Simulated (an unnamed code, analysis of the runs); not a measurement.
# linear W chain: one bond drawn out, part 4 of 4

Wanted: the passage from contact to tunnelling in a linear W chain.

unnamed code; DFT revPBE, plane waves, PAW; relaxation of a chain's period (the session's first sound run).

So far, transmission at the energy nearest the Fermi level, one spin: step 4 (the open system, stretch of the bond -0.2 Å, k-mesh 1×1×5) 5.64; step 8 (stretch of the bond 1.2 Å) 1.53; step 9 (stretch of the bond 1.8 Å) 0.759; step 11 (stretch of the bond 2.5 Å, k-mesh 1×1×4) 0.283; step 12 (stretch of the bond 3.3 Å, k-mesh 1×1×4) 0.0658.

## (13) The open system, stretch of the bond 4.2 Å, k-mesh 1×1×4

Level of this step: DFT revPBE, plane waves, PAW; transmission of a junction in a chain (unnamed code).

The bond is now opened by 4.2 Å, the other bonds kept.

The cell differs from the one that the last finished run ended in (c 30.942 → 31.842 Å).

File input.yaml:

```yaml
crystal:
  lattice:
    - [7.5, 0.0, 0.0]
    - [0.0, 7.5, 0.0]
    - [0.0, 0.0, 31.842362948]
  atoms:
    - { symbol: W, position: [0.5, 0.5, 0.0] }
    - { symbol: W, position: [0.5, 0.5, 0.072341687] }
    - { symbol: W, position: [0.5, 0.5, 0.144683373] }
    - { symbol: W, position: [0.5, 0.5, 0.21702506] }
    - { symbol: W, position: [0.5, 0.5, 0.289366747] }
    - { symbol: W, position: [0.5, 0.5, 0.361708434] }
    - { symbol: W, position: [0.5, 0.5, 0.56594988] }
    - { symbol: W, position: [0.5, 0.5, 0.638291566] }
    - { symbol: W, position: [0.5, 0.5, 0.710633253] }
    - { symbol: W, position: [0.5, 0.5, 0.78297494] }
    - { symbol: W, position: [0.5, 0.5, 0.855316627] }
    - { symbol: W, position: [0.5, 0.5, 0.927658313] }
kpoints:
  mp_grid: { grid: [1, 1, 4] }
scf:
  occupations: { method: fermi_dirac, width: 0.05 }
hamiltonian:
  xc: revpbe
output:
  transmission:
    e_range: [-2, 2]
    de: 0.035
    kmesh: [1, 1]
    reduced_basis: true
    leads: [[11, 0]]
  dos: { projected: true, e_range: [-4, 3] }
  write_potential: true
  write_density: true
  volumetric_format: npy
```

Command:

```bash
dft run input.yaml --threads 4 --pin off --max-ram 8192MiB --backend cpu --events-out ev --progress --plain --runs-dir out
```

Numbers of over 12 decimals in the logs are rounded to 6 here.

Log:

```text
[...]
Crystal: 12 atoms, lattice volume = 1791.133 Å³
Basis set: ecut = 420 eV, 35075 PW (Γ)
Bands: 101, of which v1, the nominal top of the filled ones, is band 84 counted from 1 (83 counted from 0)
Symmetry: 16 space group operations
[...]
k-points: 3 of 4
[...]
points     : 1, standing for a mesh of 1 x 1
[...]
filled         : 68.5 meV under the level at which it is neutral
    channels       : 6.000000e0 a spin
[...]
junction   : crystal 0 to crystal 0, -0.45 to 29.09 Å
    transmission   : 1.167621e-2 a spin
[...]
conductance    : 1.6166e12 S/m² at 300 K (1.6175e12 on every other energy)
[...]
resistance     : 6.1738e-1 Ω µm² beyond half of each lead's own
[key lines of the parts left out:]
SCF converged after 11 iterations
Free energy (F): -124658.626544 eV
Fermi energy:    -1.584374 eV
```

The job ended after 45 s (4 threads of Arm Neoverse V1, shared host; peak memory 2.7 GiB).

Table of transmission, one spin by energy, zero at the Fermi level:

| energy (eV) | transmission, one spin |
| --- | --- |
| -2.000 | 0.00127 |
| -1.790 | 0.00206 |
| -1.615 | 0.00293 |
| -1.405 | 0.00388 |
| -1.195 | 0.00439 |
| -0.985 | 0.00473 |
| -0.810 | 0.00537 |
| -0.600 | 0.00675 |
| -0.390 | 0.00851 |
| -0.215 | 0.00993 |
| -0.005 | 0.0117 |
| 0.205 | 0.0140 |
| 0.415 | 0.0175 |
| 0.590 | 0.0216 |
| 0.800 | 0.0278 |
| 1.010 | 0.0347 |
| 1.185 | 0.0410 |
| 1.395 | 0.0496 |
| 1.605 | 0.0602 |
| 1.815 | 0.0718 |

The conductance is 0.0117 G₀, with 6 channels a spin open in the lead. The conductance is 0.18 times that of the last run that gave one. The lead's Hamiltonian steps by 39.8 meV, which the program calls too much for a lead. The largest term of the program's error estimate is 6 %.

## (14) The series together

Times are for 4 threads of Arm Neoverse V1, shared host. The series side by side:

| no. | stretch of the bond (Å) | conductance at 300 K (G₀) | time | memory (GiB) |
| --- | --- | --- | --- | --- |
| 1 | -0.2 | 5.639 | 42 s | 2.4 |
| 2 | 0.3 | 5.240 | 43 s | 2.4 |
| 3 | 0.7 | 3.161 | 44 s | 2.4 |
| 4 | 1.2 | 1.528 | 50 s | 2.5 |
| 5 | 1.8 | 0.7587 | 51 s | 2.5 |
| 6 | 2.5 | 0.2838 | 55 s | 2.6 |
| 7 | 3.3 | 0.06602 | 53 s | 2.7 |
| 8 | 4.2 | 0.01174 | 45 s | 2.7 |

The runs together. Table of transmission by energy, zero at the Fermi level:

| energy (eV) | -0.2 | 0.3 | 1.2 | 1.8 | 3.3 | 4.2 |
| --- | --- | --- | --- | --- | --- | --- |
| -2.000 | 3.15 | 2.48 | 0.900 | 0.378 | 0.0117 | 0.00127 |
| -1.790 | 3.49 | 2.88 | 0.986 | 0.479 | 0.0179 | 0.00206 |
| -1.615 | 3.58 | 3.07 | 1.04 | 0.548 | 0.0241 | 0.00293 |
| -1.405 | 3.65 | 3.22 | 1.09 | 0.587 | 0.0301 | 0.00388 |
| -1.195 | 3.69 | 3.31 | 1.11 | 0.582 | 0.0323 | 0.00439 |
| -0.985 | 3.71 | 3.36 | 1.12 | 0.576 | 0.0334 | 0.00473 |
| -0.810 | 3.71 | 3.38 | 1.15 | 0.598 | 0.0366 | 0.00537 |
| -0.600 | 4.83 | 4.08 | 1.20 | 0.647 | 0.0440 | 0.00675 |
| -0.390 | 5.43 | 4.86 | 1.31 | 0.695 | 0.0526 | 0.00851 |
| -0.215 | 5.56 | 5.08 | 1.39 | 0.722 | 0.0589 | 0.00993 |
| -0.005 | 5.64 | 5.25 | 1.53 | 0.759 | 0.0658 | 0.0117 |
| 0.030 | 5.64 | 5.24 | 1.54 | 0.763 | 0.0670 | 0.0120 |
| 0.205 | 5.59 | 5.14 | 1.49 | 0.773 | 0.0746 | 0.0140 |
| 0.415 | 5.50 | 4.99 | 1.46 | 0.803 | 0.0878 | 0.0175 |
| 0.590 | 5.44 | 4.88 | 1.45 | 0.835 | 0.103 | 0.0216 |
| 0.800 | 5.35 | 4.74 | 1.44 | 0.869 | 0.123 | 0.0278 |
| 1.010 | 5.27 | 4.64 | 1.44 | 0.893 | 0.142 | 0.0347 |
| 1.185 | 5.20 | 4.58 | 1.45 | 0.909 | 0.158 | 0.0410 |
| 1.395 | 5.03 | 4.42 | 1.47 | 0.929 | 0.177 | 0.0496 |
| 1.605 | 4.59 | 4.04 | 1.50 | 0.951 | 0.199 | 0.0602 |
| 1.745 | 3.69 | 3.46 | 1.50 | 0.957 | 0.213 | 0.0681 |
| 1.815 | 3.67 | 3.43 | 1.48 | 0.953 | 0.219 | 0.0718 |

## (15) The trend

This step: exponential fit of the tunnelling conductance (analysis of the runs above).

A straight line through the logarithm tests for exponential decay.

Conductance of the junction against stretch of one bond:

| stretch of one bond (Å) | conductance of the junction (G₀) |
| --- | --- |
| 1.800 | 0.759 |
| 2.500 | 0.284 |
| 3.300 | 0.0660 |
| 4.200 | 0.0117 |

Least-squares line through the logarithm of the conductance of the junction (ln values against stretch of one bond). The fit:

| slope | intercept | r.m.s. residual | points |
| --- | --- | --- | --- |
| -1.752 | 2.993 | 0.1012 | 4 |

By hand, from the two widest gaps: β = ln(0.0660 / 0.0117) / 0.9 Å = 1.92 per Å. With G ∝ exp(−2κd), κ = 0.960 Å⁻¹, and a flat barrier of ħ²κ²/2m = 3.81 eV·Å² × κ² = 3.51 eV would give it.

## (16) A repeat with changed settings

This step: DFT revPBE, plane waves, PAW; transmission of a junction in a chain; changed: output.transmission.e_range = [-0.1, 0.1], output.transmission.de = 0.1 (unnamed code).

The atoms of the transmission run (1.2 Å) are kept and the input is varied, to see whether the result depends on it.

File input.yaml:

```yaml
crystal:
  lattice:
    - [7.5, 0.0, 0.0]
    - [0.0, 7.5, 0.0]
    - [0.0, 0.0, 28.842362948]
  atoms:
    - { symbol: W, position: [0.5, 0.5, 0.0] }
    - { symbol: W, position: [0.5, 0.5, 0.079866211] }
    - { symbol: W, position: [0.5, 0.5, 0.159732422] }
    - { symbol: W, position: [0.5, 0.5, 0.239598633] }
    - { symbol: W, position: [0.5, 0.5, 0.319464844] }
    - { symbol: W, position: [0.5, 0.5, 0.399331055] }
    - { symbol: W, position: [0.5, 0.5, 0.520802734] }
    - { symbol: W, position: [0.5, 0.5, 0.600668945] }
    - { symbol: W, position: [0.5, 0.5, 0.680535156] }
    - { symbol: W, position: [0.5, 0.5, 0.760401367] }
    - { symbol: W, position: [0.5, 0.5, 0.840267578] }
    - { symbol: W, position: [0.5, 0.5, 0.920133789] }
kpoints:
  mp_grid: { grid: [1, 1, 5] }
scf:
  occupations: { method: fermi_dirac, width: 0.05 }
hamiltonian:
  xc: revpbe
output:
  transmission:
    e_range: [-0.1, 0.1]
    de: 0.1
    kmesh: [1, 1]
    reduced_basis: true
    leads: [[11, 0]]
  dos: { projected: true, e_range: [-4, 3] }
  write_potential: true
  write_density: true
  volumetric_format: npy
```

Log:

```text
[...]
Crystal: 12 atoms, lattice volume = 1622.383 Å³
Basis set: ecut = 420 eV, 31761 PW (Γ)
Bands: 101, of which v1, the nominal top of the filled ones, is band 84 counted from 1 (83 counted from 0)
Symmetry: 16 space group operations
[...]
k-points: 3 of 5
[...]
SCF iter   1: F=—  HF=-124659.031903 eV  |F-HF|=—  |Δ(HF+E_count)|=         —  Δρ=6.96e-3  dr2=3.02e0  ethr=1.77e-3  ⟨swp⟩=7.7  Hψ=1208  notcnv=0
[...]
SCF iter  12: F=-124659.303349 eV  HF=-124659.303349 eV  |F-HF|=7.86e-10  |Δ(HF+E_count)|=  8.29e-10  Δρ=3.69e-7  dr2=5.21e-9  ethr=5.95e-11  ⟨swp⟩=2.7  Hψ=544  notcnv=0
SCF 1 converged in 12 iterations: F = -124659.303349 eV  dr2 = 5.21e-9
[...]
transmission: 36 of 216 steps passed
transmission: 72 of 216 steps passed
[...]
transmission: 216 of 216 steps passed
[...]
SCF converged after 12 iterations
Free energy (F): -124659.303349 eV
[...]
Internal energy: -124659.030485 eV  (E = F + TS)
E sigma→0 (E₀):  -124659.166917 eV
Entropy (-TS):   -0.272863 eV (-22.739 meV/atom)
Fermi energy:    -1.314956 eV
[...]
--- Band table (eV) ---
  k-point 0: bands = [... 80 lower, -1.5441, -1.5297, -1.3874, -1.3623, -1.2247, -1.1098, -1.0914, -0.9784, ... 13 higher]
  k-point 1: bands = [... 80 lower, -1.4875, -1.4875, -1.3711, -1.3472, -1.3332, -1.1581, -1.1266, -1.1072, ... 13 higher]
  k-point 2: bands = [... 80 lower, -1.5583, -1.3933, -1.3933, -1.3443, -1.3222, -1.2699, -1.1545, -1.1334, ... 13 higher]
--- Transmission ---
  basis      : 497 plane waves across, 36 finite elements along
  points     : 1, standing for a mesh of 1 x 1
[...]
channels       : 6.000000e0 a spin
    conductance    : none, the energies end too early or step too widely for 300 K: set another output.transmission.e_range or a lower de, or, where they end at an eighth of basis.ecutwfc, a higher one
  junction   : crystal 0 to crystal 0, -0.45 to 26.09 Å
    transmission   : 1.535245e0 a spin
[...]
```

The job ended after 21 s (4 threads; peak memory 2.5 GiB; 76 s of CPU time).

This step gave:

```yaml
energy_at_zero_smearing: -124659.1669 eV
transmission_at_the_energy_nearest_the_fermi_level_one_spin: 1.535
step_of_the_lead_s_hamiltonian: 29.6 meV
```

The transmission, one spin by energy, zero at the Fermi level:

| energy (eV) | transmission, one spin |
| --- | --- |
| -0.1000 | 1.48 |
| 0.0000 | 1.54 |
| 0.1000 | 1.52 |

It took 21 s against 50 s for the run it varies; the program gives no conductance for this window, step and temperature, so that result is lost.

The transmission at the energy nearest the Fermi level, one spin, channels at the energy nearest the Fermi level, one spin and step of the lead's Hamiltonian stay within 0.2 % plus 0.001 of the run it varies.

## (17) The same system on other settings

This step: DFT RPBE, plane waves, PAW; transmission of a junction in a chain; changed: hamiltonian.xc = "rpbe", scf.mixing.preconditioner = "kerker_dos" (unnamed code).

The atoms of the transmission run (1.2 Å) are kept and the input is varied, to see whether the result depends on it.

input.yaml: that of step 16 with these lines changed.

```diff
@@ -22,8 +22,9 @@
   occupations: { method: fermi_dirac, width: 0.05 }
+  mixing: { preconditioner: kerker_dos }
 hamiltonian:
-  xc: revpbe
+  xc: rpbe
 output:
   transmission:
-    e_range: [-0.1, 0.1]
-    de: 0.1
+    e_range: [-2, 2]
+    de: 0.035
     kmesh: [1, 1]
```

Log:

```text
[...]
Crystal: 12 atoms, lattice volume = 1622.383 Å³
Basis set: ecut = 420 eV, 31761 PW (Γ)
Bands: 101, of which v1, the nominal top of the filled ones, is band 84 counted from 1 (83 counted from 0)
Symmetry: 16 space group operations
[...]
k-points: 3 of 5
[...]
SCF iter   1: F=—  HF=-124703.738067 eV  |F-HF|=—  |Δ(HF+E_count)|=         —  Δρ=6.99e-3  dr2=2.99e0  ethr=1.77e-3  ⟨swp⟩=7.7  Hψ=1210  notcnv=0
[...]
SCF iter  42: F=-124704.092637 eV  HF=-124704.092637 eV  |F-HF|=1.13e-8  |Δ(HF+E_count)|=   2.55e-9  Δρ=4.80e-7  dr2=2.19e-8  ethr=5.95e-11  ⟨swp⟩=1.0  Hψ=717  notcnv=0
the search or the solves at the SCF's close seem to have found levels that the self-consistency loop had missed (the run counts 1). By its estimate they hold 1.68e-12 electrons. The energies and the density leave them out; if the run goes on with those levels, later outputs use occupations computed again with them
SCF 1 converged in 42 iterations: F = -124704.092637 eV  dr2 = 2.19e-8
[...]
transmission: 36 of 216 steps passed
transmission: 72 of 216 steps passed
[...]
transmission: 216 of 216 steps passed
[...]
SCF converged after 42 iterations
Free energy (F): -124704.092637 eV
[...]
Internal energy: -124703.822645 eV  (E = F + TS)
E sigma→0 (E₀):  -124703.957641 eV
Entropy (-TS):   -0.269992 eV (-22.499 meV/atom)
Fermi energy:    -1.304089 eV
[...]
--- Band table (eV) ---
  k-point 0: bands = [... 80 lower, -1.5371, -1.5181, -1.3780, -1.3508, -1.2082, -1.0997, -1.0798, -0.9628, ... 13 higher]
  k-point 1: bands = [... 80 lower, -1.4807, -1.4807, -1.3616, -1.3356, -1.3174, -1.1471, -1.1166, -1.0956, ... 13 higher]
  k-point 2: bands = [... 80 lower, -1.5468, -1.3868, -1.3868, -1.3347, -1.3106, -1.2582, -1.1447, -1.1218, ... 13 higher]
--- Transmission ---
  basis      : 497 plane waves across, 36 finite elements along
  points     : 1, standing for a mesh of 1 x 1
[...]
filled         : 52.6 meV under the level at which it is neutral
    channels       : 6.000000e0 a spin
[...]
junction   : crystal 0 to crystal 0, -0.45 to 26.09 Å
    transmission   : 1.535463e0 a spin
[...]
conductance    : 2.1059e14 S/m² at 300 K (2.1054e14 on every other energy)
[...]
resistance     : 3.5385e-3 Ω µm² beyond half of each lead's own
```

Wall time 58 s (4 threads); peak memory 2.5 GiB; 3.6 min of CPU time.

Numbers from this step:

```yaml
energy_at_zero_smearing: -124703.9576 eV
step_of_the_lead_s_hamiltonian: 30.2 meV
conductance_of_the_junction: 1.529 G₀
```

Transmission, one spin against energy, zero at the Fermi level:

energy (eV), transmission, one spin and a bar from the least value:
```
   -2.000       0.90 
   -1.790       0.99 ####
   -1.615       1.05 #######
   -1.405       1.09 #########
   -1.195       1.11 ##########
   -0.985       1.12 ###########
   -0.810       1.15 ############
   -0.600       1.21 ##############
   -0.390       1.31 ###################
   -0.215       1.39 #######################
   -0.005       1.54 ##############################
    0.030       1.54 ##############################
    0.205       1.49 ############################
    0.415       1.46 ##########################
    0.590       1.45 ##########################
    0.800       1.44 #########################
    1.010       1.44 #########################
    1.185       1.45 ##########################
    1.395       1.47 ###########################
    1.605       1.50 ############################
    1.640       1.51 #############################
    1.815       1.48 ###########################
```

It took 58 s against 50 s for the run it varies, and the conductance is 1.53 G₀ against 1.53 G₀.

The two runs compared:

| quantity | this run | the run it varies | difference |
| --- | --- | --- | --- |
| transmission at the energy nearest the Fermi level, one spin | 1.5355 | 1.5344 | 0.00106 |
| conductance of the junction (G₀) | 1.5289 | 1.5279 | 9.4e-4 |

## (18) Outcome

| Property | Result |
| --- | --- |
| conductance, bond stretched by -0.2 Å | 5.64 G₀ |
| conductance, bond stretched by 0.3 Å | 5.24 G₀ |
| conductance, bond stretched by 0.7 Å | 3.16 G₀ |
| conductance, bond stretched by 1.2 Å | 1.53 G₀ |
| conductance, bond stretched by 1.8 Å | 0.759 G₀ |
| conductance, bond stretched by 2.5 Å | 0.284 G₀ |
| conductance, bond stretched by 3.3 Å | 0.0660 G₀ |
| conductance, bond stretched by 4.2 Å | 0.0117 G₀ |
| mean slope of −ln G over the 4 widest gaps | 1.75 per Å, one decade in 1.31 Å |

The conductance falls from 5.64 G₀ to 0.0117 G₀ as the bond goes from -0.2 to 4.2 Å of stretch. The fit over the 4 widest gaps begins near contact or bends, so its slope of 1.75 per Å is a mean and no vacuum decay constant. The other bonds were kept at the relaxed length, so the jump to contact of a real chain is absent. Transport is coherent and elastic here: the atoms are frozen, so scattering by vibrations plays no part. Spin-orbit coupling is left out, which matters for the bands of heavy atoms. In 7 runs the program finds the step of the lead's Hamiltonian too large, so longer leads may change the transmission. A junction with open d shells ran without spin, and none was tried there; atoms at the junction may want a moment. The lead's cell of one atom keeps the chain straight and evenly spaced; a zigzag or dimerised form may lie lower.

[Logs are printed without paths, hosts, clocks, repeated set-up lines and the standing remarks that a program may print on its own settings, such as how far it seeks lower states.]

[Hosts, paths, dates, database ids (printed as entryN), source tags and the programs' standing remarks are cut or masked in the printed files.]
